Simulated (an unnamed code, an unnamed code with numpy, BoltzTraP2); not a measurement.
# NaLuSe2 (invented, CuAu-ordered zincblende type): electron mobility, acoustic against temperature, fitted and tested on a withheld row

System: NaLuSe2 (invented, CuAu-ordered zincblende type), 1 Na, 1 Lu and 2 Se in the cell, space group P-4m2. Cell as run: a = 4.315, b = 4.315, c = 6.851 Å, angles 90.0, 90.0, 90.0°, 4 atoms. From the study “What limits the mobility in NaLuSe2 (invented, CuAu-ordered zincblende type)”.

Method: DFT PBEsol, scalar-relativistic, plane waves, PAW (unnamed code). Settings shared by all rows: cutoff 420 eV. The relaxation-time mobilities include in-scattering, computed again from the inputs after a first pass without it. The continuum model cannot tell whether a carrier traps itself on a few atoms, as holes do in many halides and oxides. Two models stand side by side: the polaron model dresses the carrier and counts polar modes alone, while the relaxation-time model keeps the bare mass and adds acoustic and impurity scattering, so their mobilities need not agree. Hellwarth's formula also reads low where kT is well under the phonon energy, by about 3kT/2ħω. These are closed-form models on parabolic, isotropic bands, good for trends.

Models at n = N_ionised = 1e16 cm^-3; no intervalley or optical deformation scattering.

Computed values, one withheld:

```
temperature (K)  electron mobility, acoustic (cm²/Vs)
            100                                404000
            150                                220000
            200                                143000
            300                                 77800
            400                                 50500
            500                                 36200
            700                                     ?
```

**Question.** What electron mobility, acoustic should the row at temperature = 700 K hold? Fit a suitable law to the other rows.

**Law.** Phonon-limited mobilities often follow a power of the temperature over a limited range, a straight line of ln μ against ln T. Only rows from 200 K up are used. In symbols, ln μ = c0 + c1 ln T, with electron mobility, acoustic in cm²/Vs.

**Fit.** Least squares on 4 rows: the means are 5.80205 for ln T and 11.1148 for ln μ; the sums about the means are Sxx = 0.469506 and Sxy = -0.704155. So c1 = Sxy/Sxx = -1.4998 and c0 = 11.1148 − c1 × 5.80205 = 19.817.

```
temperature (K)    ln T     ln μ  computed       fit  computed − fit
            200  5.2983  11.8706    143000  143001.4            -1.4
            300  5.7038  11.2619     77800   77842.3           -42.3
            400  5.9915  10.8297     50500   50561.6           -61.6
            500  6.2146  10.4968     36200   36182.9            17.1
```

The exponent is c1 = -1.5, so μ goes as T^-1.5 over this range. This recovers the T^(−3/2) law that the deformation-potential formula has built in.

**Prediction.** At temperature = 700 K, ln T = 6.5511, the fit gives ln μ = 9.9917, so the law predicts 21843.5 cm²/Vs. The computed value is 21800 cm²/Vs, 43.5 below the prediction. The row lies beyond the fitted rows, so this is an extrapolation.

Measured cost of this study's runs, whether or not they are used above (PBEsol, NaLuSe2, 4 atoms), all on 2 threads of Arm Neoverse V1, shared host:

| program | run | k-mesh | cutoff | dense mesh | runs | wall time |
| --- | --- | --- | --- | --- | --- | --- |
| unnamed code | SCF | 4×4×4 | 420 eV | – | 1 | 8.8 s |
| unnamed code | cell relaxation | 4×4×4 | 420 eV | – | 1 | 45 s |
| unnamed code | cell relaxation | 6×6×4 | 420 eV | – | 2 | 28 to 83 s each |
| unnamed code | SCF | 6×6×4 | 420 eV | – | 1 | 12 s |
| unnamed code | SCF, dense-mesh levels and bands, from a saved state | 6×6×4 | 420 eV | 14×14×8 | 1 | 90 s |
| unnamed code | SCF and states at listed k-points, from a saved state | 6×6×4 | 420 eV | – | 1 | 87 s |
| BoltzTraP2 | BoltzTraP2 interpolation and integration | – | – | 14×14×8 | 1 | 6.2 s |
| unnamed code | relaxation of atoms and states at listed k-points | 4×4×4 | 420 eV | – | 6 | 25 to 51 s each |
| unnamed code | DFPT phonons | 6×6×4 | 420 eV | – | 1 | 8.2 min |

[Launcher and loader lines and one remark on files are left out of these logs.]

[Logs are printed without paths, hosts, clocks, repeated set-up lines and the standing remarks that a program may print on its own settings, such as how far it seeks lower states.]

[Hosts, paths, dates, database ids (printed as entryN), source tags and the programs' standing remarks are cut or masked in the printed files.]
